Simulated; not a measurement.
# GaAs monolayer under uniaxial strain along a, the zigzag direction, with the width clamped, part 2 of 3

Aim: how do the optical modes of GaAs monolayer shift and split under this strain?

DFT PBEsol, scalar-relativistic, plane waves, PAW; PAW set soft_1.

So far: Starting point; Relaxation.

**3. Tight relaxation**

Phonons need small forces and stress, so the relaxation is finished with tight tolerances on 9×9×1 k points.

input.yaml reads:

```yaml
crystal:
  lattice:
    - [3.9909773908, 0.0, 0.0]
    - [-1.9954886954, 3.4562878063, 0.0]
    - [0.0, 0.0, 24.9]
  atoms:
    - { symbol: Ga, position: [0.3333333333, 0.6666666667, 0.4128351893] }
    - { symbol: As, position: [0.6666666667, 0.3333333333, 0.3903776621] }
  periodic: [true, true, false]
kpoints:
  mp_grid: { grid: [9, 9, 1] }
hamiltonian:
  xc: pbesol
  pseudopotentials: { kind: paw, paw: { folder: soft_1 }, xc_functional: pbe }
scf:
  occupations: { method: fixed }
output:
  forces: true
  stress: true
  eigenvalues: true
  write_density: true
  write_potential: true
  elf: true
  volumetric_format: npy
relax:
  adjacent_minimum: "off"
  f_tol: 0.001
  max_steps: 60
  cell: { stress_2d_tol: 0.002 }
```

Run with:

```bash
$ dft run input.yaml --threads 4 --pin off --max-ram 16384MiB --backend cpu --events-out ev --progress --plain --runs-dir out
```

Numbers of over 12 decimals in the logs are rounded to 6 here.

The log of the run:

```text
[...]
Crystal: 2 atoms, lattice volume = 343.470 Å³
Basis set: ecut = 420 eV, 6779 PW (Γ), exchange–correlation on 54×54×360 points (8 copies of the dense FFT grid, shifted against one another)
Bands: 18, of which v1, the nominal top of the filled ones, is band 14 counted from 1 (13 counted from 0)
Symmetry: 6 space group operations
[...]
k-points: 12 of 81 (time reversal used)
[...]
° read free of the cell's end (the report's vacuum.weakly_bound_levels)
--- Relaxed structure (2 steps of the walk, 2 accepted, 1 SCFs on fresh bases) ---
[...]
cell:  # Å, volume = 343.4581 Å³
    - [3.990910, 0, 0]
    - [-1.995455, 3.456229, 0]
    - [0, 0, 24.9]
  atoms:
    - { symbol: Ga, position: [0.333333, 0.666667, 0.412836] }
    - { symbol: As, position: [0.666667, 0.333333, 0.390377] }
[key lines of the parts left out:]
SCF converged after 10 iterations
Free energy (F): -8555.894308 eV
Fermi energy:    -5.256991 eV
P = ½ c Tr σ = -0.0009 N/m
```

Wall time 8.8 s (4 threads of Arm Neoverse V1, shared host); peak memory 0.6 GiB; 32 s of CPU time.

Little changed from the start: no atom moved by 0.005 Å and no cell edge by 0.1 %.

Valence density in the ac plane at fractional y = 0.333, with atoms of As within 0.2 Å of it. It is the smooth field of the valence electrons, not physical close to the nuclei.

Values in e/Å³, 24 rows by 14 columns, each cell a mean:
```
 0  0  0  0  0  0  0  0  0  0  0  0  0  0
 0  0  0  0  0  0  0  0  0  0  0  0  0  0
 0  0  0  0  0  0  0  0  0  0  0  0  0  0
 0  0  0  0  0  0  0  0  0  0  0  0  0  0
 0  0  0  0  0  0  0  0  0  0  0  0  0  0
 0  0  0  0  0  0  0  0  0  0  0  0  0  0
 0  0  0  0  0  0  0  0  0  0  0  0  0  0
 0  0  0  0  0  0  0  0  0  0  0  0  0  0
 0  0  0  0  0  0  0  0  0  0  0  0  0  0
 0  0  0  0  0  0  0  0  0  0  0  0  0  0
 0  0  0  0  0  0  0  0  0  0  0  0  0  0
 0  0  0  0  0  0  0  0  0  0  0  0  0  0
 0  0  0  0  0  0  0  0  0  0  0  0  0  0
 0  0  0  0  0  0  0  0  0  1  0  0  0  0
 0  0  0  0  0  0  1  2 10 22 15  4  1  0
 0  0  0  0  0  0  0  0  1  1  1  0  0  0
 0  0  0  0  0  0  0  0  0  0  0  0  0  0
 0  0  0  0  0  0  0  0  0  0  0  0  0  0
 0  0  0  0  0  0  0  0  0  0  0  0  0  0
 0  0  0  0  0  0  0  0  0  0  0  0  0  0
 0  0  0  0  0  0  0  0  0  0  0  0  0  0
 0  0  0  0  0  0  0  0  0  0  0  0  0  0
 0  0  0  0  0  0  0  0  0  0  0  0  0  0
 0  0  0  0  0  0  0  0  0  0  0  0  0  0
```
Columns run along a (4.0 Å), rows up along c (24.9 Å). Atoms in or near the plane, at fractional coordinates: As at (0.67, 0.39).

Electrostatic potential energy in the ac plane at fractional y = 0.333, with atoms of As within 0.2 Å of it. With pseudopotentials it is smooth inside the atoms' cores, unlike the true potential.

Ten even steps from '0' (-8.8 eV) to '9' (0.4 eV), each cell a mean:
```
99999999999999
99999999999999
99999999999999
99999999999999
99999999999999
99999999999999
99999999999999
99999999999999
99999999999999
99999999999999
99999999999999
99999999999999
88888899999998
54445553322345
44344200597100
88888753222346
99999999999999
99999999999999
99999999999999
99999999999999
99999999999999
99999999999999
99999999999999
99999999999999
```
Columns run along a (4.0 Å; values clipped at the 3rd and 97th percentile), rows up along c (24.9 Å). Atoms in or near the plane, at fractional coordinates: As at (0.67, 0.39).

ELF in the ac plane at fractional y = 0.333, with atoms of As within 0.2 Å of it. It is the smooth field of the valence electrons, not physical close to the nuclei.

Ten even steps from '_' (0.00) to '@' (0.77), each cell a mean:
```
____________________________
____________________________
____________________________
____________________________
____________________________
____________________________
____________________________
____________________________
____________________________
____________________________
____________________________
____________________________
::::::::::::--==========----
**======++####%%########%%##
**==----**%%%%**--..::++%%%%
==::....--##@@@@@@@@@@@@@@%%
..________::==**######**++--
________________......______
____________________________
____________________________
____________________________
____________________________
____________________________
____________________________
```
Columns run along a (4.0 Å), rows up along c (24.9 Å). Atoms in or near the plane, at fractional coordinates: As at (0.67, 0.39).

The largest force component left is 0.079 meV/Å, within the tolerances set.

**4. Modes at rest**

Phonons follow from the second derivative of the energy, found here by linear response.

The modes at rest are the reference of the series.

input.yaml, the sections that differ from step 3:

```yaml
crystal:
  lattice:
    - [3.9909098697, 0.0, 0.0]
    - [-1.9954549348, 3.4562293313, 0.0]
    - [0.0, 0.0, 24.9]
  atoms:
    - { symbol: Ga, position: [0.3333333333, 0.6666666667, 0.4128359715] }
    - { symbol: As, position: [0.6666666667, 0.3333333333, 0.3903768799] }
  periodic: [true, true, false]
output:
  eigenvalues: true
phonons:
  method: dfpt
# kpoints, hamiltonian, scf: as in step 3
# relax: removed
```

The log of the run:

```text
[...]
Crystal: 2 atoms, lattice volume = 343.458 Å³
Basis set: ecut = 420 eV, 6779 PW (Γ), exchange–correlation on 54×54×360 points (8 copies of the dense FFT grid, shifted against one another)
Bands: 18, of which v1, the nominal top of the filled ones, is band 14 counted from 1 (13 counted from 0)
Symmetry: 6 space group operations
k-points: 25 of 81 (irreducible under 2 space group operations, time reversal used)
[...]
SCF iter   1: F=—  HF=-8556.208372 eV  |F-HF|=—  |Δ(HF+E_count)|=         —  Δρ=1.44e-2  dr2=1.20e0  ethr=3.10e-3  ⟨swp⟩=5.7  Hψ=2206  notcnv=0  defer=45
[...]
SCF iter  11: F=-8555.894308 eV  HF=-8555.894308 eV  |F-HF|=3.64e-11  |Δ(HF+E_count)|=  2.29e-10  Δρ=5.51e-8  dr2=1.88e-11  ethr=1.00e-12  ⟨swp⟩=18.3  Hψ=4055  notcnv=0
SCF 1 converged in 11 iterations: F = -8555.894308 eV  dr2 = 1.88e-11
[...]
DFPT response loops at Γ: preconditioner auto → none (the input reference at scf.mixing.eps_inf says where Resta's filter doesn't serve); β = 0.50; Broyden in place of MSR1
SCF converged after 11 iterations
Free energy (F): -8555.894308 eV
[...]
Internal energy: -8555.894308 eV  (E = F + TS)
E sigma→0 (E₀):  -8555.894308 eV
Fermi energy:    -5.256995 eV
[...]
--- Band table (eV; the first three rows and the last of 25) ---
  k-point 0: bands = [... 10 lower, -16.5352, -7.7706, -5.3704, -5.3704, -3.9828, -1.7371 (-1.7371°), -0.1935, -0.1916]
  k-point 1: bands = [... 10 lower, -16.4157, -7.8348, -6.4668, -5.6133, -2.9743, -1.6007 (-1.6008°), -0.3537, -0.0361]
  k-point 2: bands = [... 10 lower, -16.0714, -8.8159, -6.8370, -6.1140, -2.5786, -1.6032 (-1.6032°), 0.0733, 0.4186]
  k-point 24: bands = [... 10 lower, -15.2981, -10.5376, -7.6932, -6.0184, -2.6649, -0.2217 (-0.2217°), 0.2132, 1.1358]
  ° read free of the cell's end (the report's vacuum.weakly_bound_levels)
--- Phonons (Γ-DFPT): 4 representative perturbations + reference, on 25 of 81 k-points (Σ response iterations 15) ---
  k mesh reduced under 2 symmetry operations, with k and −k counted as one. Each operation leaves every solved perturbation unchanged. A smaller set is not used because it would not reduce the number of displacements times k-points to solve
  ASR residual: 1.196e-4 → 0.000e0 eV/Å²; symmetrization residual: 1.314e-5 eV/Å²
  ASR residual per site (eV/Å²): 1.20e-4 3.49e-5
  Γ frequencies (cm⁻¹): 0.00 0.00 0.00 139.66 293.64 293.64
  non-analytic LO–TO correction: not included (Born effective charges unavailable; polar crystals: no LO–TO splitting at Γ)
```

It took 25 s on 4 threads; peak memory 1 GiB.

The column dr2 measures how far the density is from self-consistency, as an energy; F and HF (Harris–Foulkes) agree once it is small.

This step gave:

```
sum-rule residual before enforcement                    : 1.20e-4 eV/Å²
point group                                             : 3m
highest optical mode at the zone centre (no LO-TO term) : 293.6 cm⁻¹
lowest optical zone-centre mode                         : 139.7 cm⁻¹
```

Without the LO-TO term. Patterns of degenerate modes are one choice out of their space. Modes at Γ, with each element's share of the kinetic energy:

```
mode  frequency (cm⁻¹)  symmetry  Ga %  As %
   1               0.0  acoustic    48    52
   2               0.0  acoustic    48    52
   3               0.0  acoustic    48    52
   4             139.7        A1    52    48
   5             293.6         E    52    48
   6             293.6         E    52    48
```

Displacements in mode 4 (139.7 cm⁻¹), the largest set to 1:
```
Ga1  0.00  0.00  1.00
As2  0.00  0.00 -0.93
```

Displacements in mode 6 (293.6 cm⁻¹), the largest set to 1:
```
Ga1  0.00  1.00  0.00
As2  0.00 -0.93  0.00
```

Before it was imposed, the acoustic sum rule was missed by 1.2e-4 eV/Å². Small misses are needed for a sound result but don't prove that mesh and cutoff are converged. The lowest optical mode is real, 140 cm⁻¹.

**5. Relaxation of a member: uniaxial strain of +5 % along a, the zigzag direction, with the width clamped**

The cell takes a uniaxial strain of +5 % along a, the zigzag direction, with the width clamped. The cell is held, and the atoms relax in it.

input.yaml, the sections that differ from step 4:

```yaml
crystal:
  lattice:
    - [4.1904553632, 0.0, 0.0]
    - [-2.0952276816, 3.4562293313, 0.0]
    - [0.0, 0.0, 24.9]
  atoms:
    - { symbol: Ga, position: [0.3312820468, 0.6625640936, 0.4120513236] }
    - { symbol: As, position: [0.6687179532, 0.3374359064, 0.3911615278] }
  periodic: [true, true, false]
scf:
  occupations: { method: gaussian, width: 0.02 }
output:
  forces: true
  stress: true
  eigenvalues: true
relax:
  adjacent_minimum: "off"
  f_tol: 0.001
  max_steps: 60
# kpoints, hamiltonian: as in step 4
# phonons: removed
```

The log of the run:

```text
[...]
° read free of the cell's end (the report's vacuum.weakly_bound_levels)
--- Relaxed structure (4 steps of the walk, 4 accepted, 0 SCFs on fresh bases) ---
  F+E_penalty+E_count = -8555.84053772 eV   max|allowed force component| = 1.749e-4 eV/Å
  cell:  # Å, volume = 360.6311 Å³
    - [4.1904553632, 0.0, 0.0]
    - [-2.0952276816, 3.4562293313, 0.0]
    - [0.0, 0.0, 24.9]
  atoms:
    - { symbol: Ga, position: [0.330827, 0.661654, 0.411907] }
    - { symbol: As, position: [0.669173, 0.338346, 0.391306] }
[key lines of the parts left out:]
SCF converged after 2 iterations
Free energy (F): -8555.840538 eV
Fermi energy:    -4.936844 eV
P = ½ c Tr σ = -1.6088 N/m
```

It took 17 s on 4 threads; peak memory 0.7 GiB; 64 s of CPU time.

Hardly anything moved in the relaxation; the energy changed by under 0.2 meV an atom.

Numbers from this step:

```yaml
gap_on_the_k_mesh: 0.6434 eV
area_per_atom: 7.242 Å²
```

The largest force component left is 0.18 meV/Å.

**6. Modes of this member: uniaxial strain of +5 % along a, the zigzag direction, with the width clamped**

The zone-centre modes follow for uniaxial strain of +5 % along a, the zigzag direction, with the width clamped.

input.yaml, the sections that differ from step 5:

```yaml
crystal:
  lattice:
    - [4.1904553632, 0.0, 0.0]
    - [-2.0952276816, 3.4562293313, 0.0]
    - [0.0, 0.0, 24.9]
  atoms:
    - { symbol: Ga, position: [0.3308271188, 0.6616542375, 0.411906932] }
    - { symbol: As, position: [0.6691728812, 0.3383457625, 0.3913059194] }
  periodic: [true, true, false]
scf:
  occupations: { method: fixed }
output:
  eigenvalues: true
phonons:
  method: dfpt
# kpoints, hamiltonian: as in step 5
# relax: removed
```

The log of the run:

```text
zone centre: on kpoints.mp_grid the ground state, and the responses unless they are solved on pairs of k-points, stand on 25 of the mesh's 81 k-points, reduced under 2 symmetry operations, with k and −k counted as one. Each operation leaves every solved displacement unchanged or reverses it
[...]
Crystal: 2 atoms, lattice volume = 360.631 Å³
Basis set: ecut = 420 eV, 7019 PW (Γ), exchange–correlation on 60×60×360 points (8 copies of the dense FFT grid, shifted against one another)
Bands: 18, of which v1, the nominal top of the filled ones, is band 14 counted from 1 (13 counted from 0)
Symmetry: 2 space group operations
k-points: 25 of 81 (time reversal used)
[...]
SCF iter   1: F=—  HF=-8556.131999 eV  |F-HF|=—  |Δ(HF+E_count)|=         —  Δρ=1.38e-2  dr2=1.13e0  ethr=3.10e-3  ⟨swp⟩=5.4  Hψ=2192  notcnv=0  defer=48
[...]
SCF iter  11: F=-8555.840538 eV  HF=-8555.840538 eV  |F-HF|=5.64e-11  |Δ(HF+E_count)|=  5.77e-10  Δρ=1.02e-7  dr2=7.92e-11  ethr=1.00e-12  ⟨swp⟩=18.0  Hψ=3881  notcnv=0
SCF 1 converged in 11 iterations: F = -8555.840538 eV  dr2 = 7.92e-11
[...]
SCF converged after 11 iterations
Free energy (F): -8555.840538 eV
[...]
Internal energy: -8555.840538 eV  (E = F + TS)
E sigma→0 (E₀):  -8555.840538 eV
Fermi energy:    -5.258764 eV
[...]
--- Band table (eV; the first three rows and the last of 25) ---
  k-point 0: bands = [... 10 lower, -16.3809, -7.6542, -5.7530, -5.4257, -4.6154, -1.6591 (-1.6592°), -0.5775, -0.3066]
  k-point 1: bands = [... 10 lower, -16.2646, -7.7862, -6.4847, -5.9923, -3.5721, -1.5770 (-1.5770°), -0.4977, -0.0854]
  k-point 2: bands = [... 10 lower, -15.9309, -8.8347, -6.6979, -6.4858, -3.1970, -1.5988 (-1.5988°), -0.0556, 0.4020]
  k-point 24: bands = [... 10 lower, -15.3217, -10.5714, -7.6488, -5.9935, -2.7163, -0.4063 (-0.4063°), 0.1825, 1.0393]
  ° read free of the cell's end (the report's vacuum.weakly_bound_levels)
[...]
ASR residual: 2.039e-4 → 0.000e0 eV/Å²; symmetrization residual: 1.267e-5 eV/Å²
  ASR residual per site (eV/Å²): 2.04e-4 1.39e-4
  Γ frequencies (cm⁻¹): 0.00 0.00 0.00 131.00 263.81 275.06
[...]
```

It took 29 s on 4 threads; peak memory 1.1 GiB.

Numbers from this step:

```
sum-rule residual before enforcement                    : 2.04e-4 eV/Å²
point group                                             : m
highest optical mode at the zone centre (no LO-TO term) : 275.1 cm⁻¹
lowest optical zone-centre mode                         : 131 cm⁻¹
```

Without the LO-TO term. Patterns of degenerate modes are one choice out of their space. Modes at Γ, with each element's share of the kinetic energy:

| mode | frequency (cm⁻¹) | symmetry | Ga % | As % |
| --- | --- | --- | --- | --- |
| 1 | 0.0 | acoustic | 48 | 52 |
| 2 | 0.0 | acoustic | 48 | 52 |
| 3 | 0.0 | acoustic | 48 | 52 |
| 4 | 131.0 | A' | 52 | 48 |
| 5 | 263.8 | A'' | 52 | 48 |
| 6 | 275.1 | A' | 52 | 48 |

The lowest optical mode is real, 131 cm⁻¹, and the highest lies at 275.1 cm⁻¹.

For the highest optical mode at the zone centre (no LO-TO term), step 4 gave 294 cm⁻¹; this run, with strain 5 %, gives 275 cm⁻¹ (-6 %).

**7. A member of the series: uniaxial strain of -3 % along a, the zigzag direction, with the width clamped**

The cell takes a uniaxial strain of -3 % along a, the zigzag direction, with the width clamped. The cell is held, and the atoms relax in it.

input.yaml, the sections that differ from step 6:

```yaml
crystal:
  lattice:
    - [3.8711825736, 0.0, 0.0]
    - [-1.9355912868, 3.4562293313, 0.0]
    - [0.0, 0.0, 24.9]
  atoms:
    - { symbol: Ga, position: [0.3344874891, 0.6689749782, 0.4133453479] }
    - { symbol: As, position: [0.6655125109, 0.3310250218, 0.3898675035] }
  periodic: [true, true, false]
scf:
  occupations: { method: gaussian, width: 0.02 }
output:
  forces: true
  stress: true
  eigenvalues: true
relax:
  adjacent_minimum: "off"
  f_tol: 0.001
  max_steps: 60
# kpoints, hamiltonian: as in step 6
# phonons: removed
```

The log of the run:

```text
[...]
Crystal: 2 atoms, lattice volume = 333.154 Å³
Basis set: ecut = 420 eV, 6571 PW (Γ), exchange–correlation on 54×54×360 points (8 copies of the dense FFT grid, shifted against one another)
Bands: 18, of which v1, the nominal top of the filled ones, is band 14 counted from 1 (13 counted from 0)
Symmetry: 2 space group operations
[...]
° read free of the cell's end (the report's vacuum.weakly_bound_levels)
--- Relaxed structure (4 steps of the walk, 4 accepted, 0 SCFs on fresh bases) ---
  F+E_penalty+E_count = -8555.87256364 eV   max|allowed force component| = 2.232e-4 eV/Å
  cell:  # Å, volume = 333.1544 Å³
    - [3.8711825736, 0.0, 0.0]
    - [-1.9355912868, 3.4562293313, 0.0]
    - [0.0, 0.0, 24.9]
  atoms:
    - { symbol: Ga, position: [0.335091, 0.670182, 0.413626] }
    - { symbol: As, position: [0.664909, 0.329818, 0.389586] }
[key lines of the parts left out:]
SCF converged after 5 iterations
Free energy (F): -8555.872564 eV
Fermi energy:    -4.311330 eV
P = ½ c Tr σ = 1.1541 N/m
```

Elapsed: 17 s, on 4 threads; peak memory 0.65 GiB.

(Continued in part 3 of 3.)

[Logs are printed without paths, hosts, clocks, repeated set-up lines and the standing remarks that a program may print on its own settings, such as how far it seeks lower states.]

[Hosts, paths, dates, database ids (printed as entryN), source tags and the programs' standing remarks are cut or masked in the printed files.]
